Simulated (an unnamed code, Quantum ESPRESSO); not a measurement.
# Cu3TeF (invented, antiperovskite type): band edges in two programs, part 2 of 5

Wanted: the same band-edge quantities of Cu3TeF (invented, antiperovskite type) from two programs at one cell.

Quantum ESPRESSO 7.5 and the unnamed code; DFT PBEsol, scalar-relativistic, plane waves, GBRV ultrasoft pseudopotentials (the session's first sound run).

So far, gap on the ground-state mesh (eV): step 2 (ground state, Quantum ESPRESSO) 1.90.

## (3) Bands over the whole zone, Quantum ESPRESSO

A mesh of 10×10×10 points at fixed density shows where the extrema lie and feeds the interpolation.

Contents of nscf.in:

```
 &control
  verbosity = 'high'
    calculation='nscf',
    prefix='x',
    outdir='./tmp',
    pseudo_dir='./pseudo',
 /
 &system
  nbnd = 46
    ibrav=0,
    nat=5,
    ntyp=3,
    ecutwfc=45.0,
    ecutrho=270.0,
    occupations='smearing',
    smearing='mv',
    degauss=0.02,
 /
 &electrons
  diago_full_acc = .true.
  diago_thr_init = 1.0d-9
    conv_thr=1.0d-12,
    mixing_beta=0.7,
    electron_maxstep=100,
 /
ATOMIC_SPECIES
 F      18.9984  F.upf
 Te    127.6000  Te.upf
 Cu     63.5460  Cu.upf
CELL_PARAMETERS angstrom
     4.801431268    0.000000000    0.000000000
     0.000000000    4.801431268    0.000000000
     0.000000000    0.000000000    4.801431268
ATOMIC_POSITIONS crystal
 F      0.000000000   0.000000000   0.000000000
 Te     0.500000000   0.500000000   0.500000000
 Cu     0.500000000   0.500000000   0.000000000
 Cu     0.500000000   0.000000000   0.500000000
 Cu     0.000000000   0.500000000   0.500000000
K_POINTS automatic
 10 10 10 0 0 0
```

Command:

```bash
$ OMP_NUM_THREADS=1 mpirun -n 4 pw.x -nk 4 -in nscf.in > nscf.out
```

What it wrote:

```text
[banner, memory and clock lines left out]
Program PWSCF v.7.5

     Atomic positions and unit cell read from directory:
     ./tmp/x.save/

     Message from routine setup:
     using ibrav=0 with symmetry is DISCOURAGED, use correct ibrav instead

     G-vector sticks info

     bravais-lattice index     =            0
     lattice parameter (alat)  =       9.0734  a.u.
     unit-cell volume          =     746.9796 (a.u.)^3
     number of atoms/cell      =            5
     number of atomic types    =            3
     number of electrons       =        70.00
     number of Kohn-Sham states=           46
     kinetic-energy cutoff     =      45.0000  Ry
     charge density cutoff     =     270.0000  Ry
     Exchange-correlation= SLA  PW   PSX  PSC
                           (   1   4  10   8   0   0   0)

     celldm(1)=   9.073390  celldm(2)=   0.000000  celldm(3)=   0.000000
     celldm(4)=   0.000000  celldm(5)=   0.000000  celldm(6)=   0.000000

     crystal axes: (cart. coord. in units of alat)
               a(1) = (   1.000000   0.000000   0.000000 )
               a(2) = (   0.000000   1.000000   0.000000 )
               a(3) = (   0.000000   0.000000   1.000000 )

     reciprocal axes: (cart. coord. in units 2 pi/alat)
               b(1) = (  1.000000  0.000000  0.000000 )
               b(2) = (  0.000000  1.000000  0.000000 )
               b(3) = (  0.000000  0.000000  1.000000 )

     PseudoPot. # 1 for F  read from file:
     ./pseudo/F.upf
     Pseudo is Ultrasoft, Zval =  7.0
     Using radial grid of  799 points,  4 beta functions with:
                l(1) =   0
                l(2) =   0
                l(3) =   1
                l(4) =   1
     Q(r) pseudized with  8 coefficients,  rinner =    0.950   0.950   0.950

     PseudoPot. # 2 for Te read from file:
     ./pseudo/Te.upf
     Pseudo is Ultrasoft + core correction, Zval =  6.0
     Using radial grid of  891 points,  5 beta functions with:
                l(1) =   0
                l(2) =   0
                l(3) =   1
                l(4) =   1
                l(5) =   2
     Q(r) pseudized with  6 coefficients,  rinner =    1.800   1.800   1.800
                                                       1.800   1.800

     PseudoPot. # 3 for Cu read from file:
     ./pseudo/Cu.upf
     Pseudo is Ultrasoft + core correction, Zval = 19.0
     Using radial grid of  867 points,  6 beta functions with:
                l(1) =   0
                l(2) =   0
                l(3) =   1
                l(4) =   1
                l(5) =   2
                l(6) =   2
     Q(r) pseudized with  8 coefficients,  rinner =    1.150   1.150   1.150
                                                       1.150   1.150

     atomic species   valence    mass     pseudopotential
     F                 7.00    18.99840     F ( 1.00)
     Te                6.00   127.60000     Te( 1.00)
     Cu               19.00    63.54600     Cu( 1.00)

     48 Sym. Ops., with inversion, found

   Cartesian axes

     site n.     atom                  positions (alat units)
         1        F      tau(   1) = (   0.0000000   0.0000000   0.0000000  )
         2        Te     tau(   2) = (   0.5000000   0.5000000   0.5000000  )
         3        Cu     tau(   3) = (   0.5000000   0.5000000   0.0000000  )
         4        Cu     tau(   4) = (   0.5000000   0.0000000   0.5000000  )
         5        Cu     tau(   5) = (   0.0000000   0.5000000   0.5000000  )

   Crystallographic axes

     site n.     atom                  positions (cryst. coord.)
         1        F      tau(   1) = (  0.0000000  0.0000000  0.0000000  )
         2        Te     tau(   2) = (  0.5000000  0.5000000  0.5000000  )
         3        Cu     tau(   3) = (  0.5000000  0.5000000  0.0000000  )
         4        Cu     tau(   4) = (  0.5000000  0.0000000  0.5000000  )
         5        Cu     tau(   5) = (  0.0000000  0.5000000  0.5000000  )

     number of k points=    56  Marzari-Vanderbilt smearing, width (Ry)=  0.0200
                       cart. coord. in units 2pi/alat
        k(    1) = (   0.0000000   0.0000000   0.0000000), wk =   0.0020000
        k(    2) = (   0.0000000   0.0000000   0.1000000), wk =   0.0120000
        k(    3) = (   0.0000000   0.0000000   0.2000000), wk =   0.0120000
        k(    4) = (   0.0000000   0.0000000   0.3000000), wk =   0.0120000
        k(    5) = (   0.0000000   0.0000000   0.4000000), wk =   0.0120000
        k(    6) = (   0.0000000   0.0000000  -0.5000000), wk =   0.0060000
        [...]

                       cryst. coord.
        k(    1) = (   0.0000000   0.0000000   0.0000000), wk =   0.0020000
        k(    2) = (   0.0000000   0.0000000   0.1000000), wk =   0.0120000
        k(    3) = (   0.0000000   0.0000000   0.2000000), wk =   0.0120000
        k(    4) = (   0.0000000   0.0000000   0.3000000), wk =   0.0120000
        k(    5) = (   0.0000000   0.0000000   0.4000000), wk =   0.0120000
        k(    6) = (   0.0000000   0.0000000  -0.5000000), wk =   0.0060000
        [...]

     Dense  grid:    56019 G-vectors     FFT dimensions: (  48,  48,  48)

     Smooth grid:    30551 G-vectors     FFT dimensions: (  40,  40,  40)

     The potential is recalculated from file :
     ./tmp/x.save/charge-density

     Starting wfcs are   47 randomized atomic wfcs

     Band Structure Calculation
     Davidson diagonalization with overlap

     Computing kpt #:     1  of    14 on this pool

     Computing kpt #:     2  of    14 on this pool

     Computing kpt #:     3  of    14 on this pool

     Computing kpt #:     4  of    14 on this pool

     Computing kpt #:     5  of    14 on this pool

     Computing kpt #:     6  of    14 on this pool

     Computing kpt #:     7  of    14 on this pool

     Computing kpt #:     8  of    14 on this pool

     Computing kpt #:     9  of    14 on this pool

     Computing kpt #:    10  of    14 on this pool

     Computing kpt #:    11  of    14 on this pool

     Computing kpt #:    12  of    14 on this pool

     Computing kpt #:    13  of    14 on this pool

     Computing kpt #:    14  of    14 on this pool

     ethr =  1.00E-09,  avg # of iterations = 38.6

     End of band structure calculation

          k = 0.0000 0.0000 0.0000 (  3791 PWs)   bands (ev):

  -106.1259-106.1257-106.1257 -63.9124 -63.9124 -63.9124 -63.6165 -63.6165
   -63.6165 -63.6163 -63.6163 -63.6163 -14.0898  -7.8319   1.4886   1.4886
     1.4886   2.5789   2.5789   2.5789   2.7841   2.7841   2.8285   3.2214
     3.2214   3.4429   3.4429   3.4429   3.5513   3.5513   3.5513   3.7336
     4.2103   4.2103   4.2103   6.5698   6.5698   6.8245  12.4965  12.4965
    12.4965  12.8488  12.8488  12.8488  14.2369  14.2369

          k = 0.0000 0.0000 0.1000 (  3823 PWs)   bands (ev):

  -106.1259-106.1257-106.1257 -63.9125 -63.9125 -63.9124 -63.6165 -63.6165
   -63.6165 -63.6163 -63.6163 -63.6163 -14.0895  -7.8095   1.1248   1.4491
     1.4491   2.5813   2.6227   2.6227   2.7860   2.8325   2.9806   3.2212
     3.2354   3.4428   3.4648   3.4648   3.5443   3.5443   3.5490   3.7256
     4.2144   4.2213   4.2213   6.5872   6.6738   7.0691  12.1399  12.1399
    12.3436  12.5418  12.6675  12.6675  14.2619  14.9219

          k = 0.0000 0.0000 0.2000 (  3823 PWs)   bands (ev):

  -106.1259-106.1257-106.1257 -63.9125 -63.9125 -63.9123 -63.6165 -63.6165
   -63.6165 -63.6163 -63.6163 -63.6163 -14.0889  -7.7492   0.4728   1.3593
     1.3593   2.5879   2.7169   2.7169   2.7905   2.8363   3.1627   3.2754
     3.2797   3.4428   3.4987   3.4987   3.5431   3.5623   3.5623   3.7025
     4.2237   4.2465   4.2465   6.6358   6.7705   7.9309  11.3914  11.3914
    11.9285  12.0006  12.6235  12.6235  14.3318  16.1642

          k = 0.0000 0.0000 0.3000 (  3815 PWs)   bands (ev):

  -106.1258-106.1257-106.1257 -63.9125 -63.9125 -63.9121 -63.6165 -63.6165
   -63.6165 -63.6163 -63.6163 -63.6163 -14.0880  -7.6711  -0.1180   1.2667
     1.2667   2.5962   2.7956   2.8017   2.8017   2.8264   3.2100   3.3335
     3.3716   3.4429   3.4813   3.4813   3.5357   3.6660   3.6709   3.6709
     4.2326   4.2696   4.2696   6.7027   6.8610   9.1780  10.7551  10.7551
    11.3471  11.6930  12.6017  12.6017  14.4282  16.7036

     [... levels at further points cut ...]
          k =-0.5000-0.5000-0.5000 (  3840 PWs)   bands (ev):

  -106.1258-106.1258-106.1258 -63.9146 -63.9107 -63.9107 -63.6171 -63.6171
   -63.6171 -63.6157 -63.6157 -63.6157 -14.0834  -7.0088  -0.7352  -0.7352
    -0.7352   3.0139   3.0139   3.0139   3.1002   3.1002   3.1002   3.2812
     3.6215   3.6215   3.6215   3.6252   3.6252   3.7758   3.7758   3.7758
     4.3850   4.3850   4.3850   7.5226   7.5226   7.5226  12.4748  12.4748
    13.0726  13.0726  13.0726  13.5412  14.9330  17.1864

     the Fermi energy is     5.8398 ev
     (compare with:     5.8302 eV, computed in scf)

     XML data file, pseudopotentials, collected wavefunctions
```

This step gave:

```
gap on the band mesh : 1.901 eV
```

(Part 2 of 5 ends here.)

[Launcher and loader lines and one remark on files are left out of these logs.]

[Logs are printed without paths, hosts, clocks, repeated set-up lines and the standing remarks that a program may print on its own settings, such as how far it seeks lower states.]

[Hosts, paths, dates, database ids (printed as entryN), source tags and the programs' standing remarks are cut or masked in the printed files.]
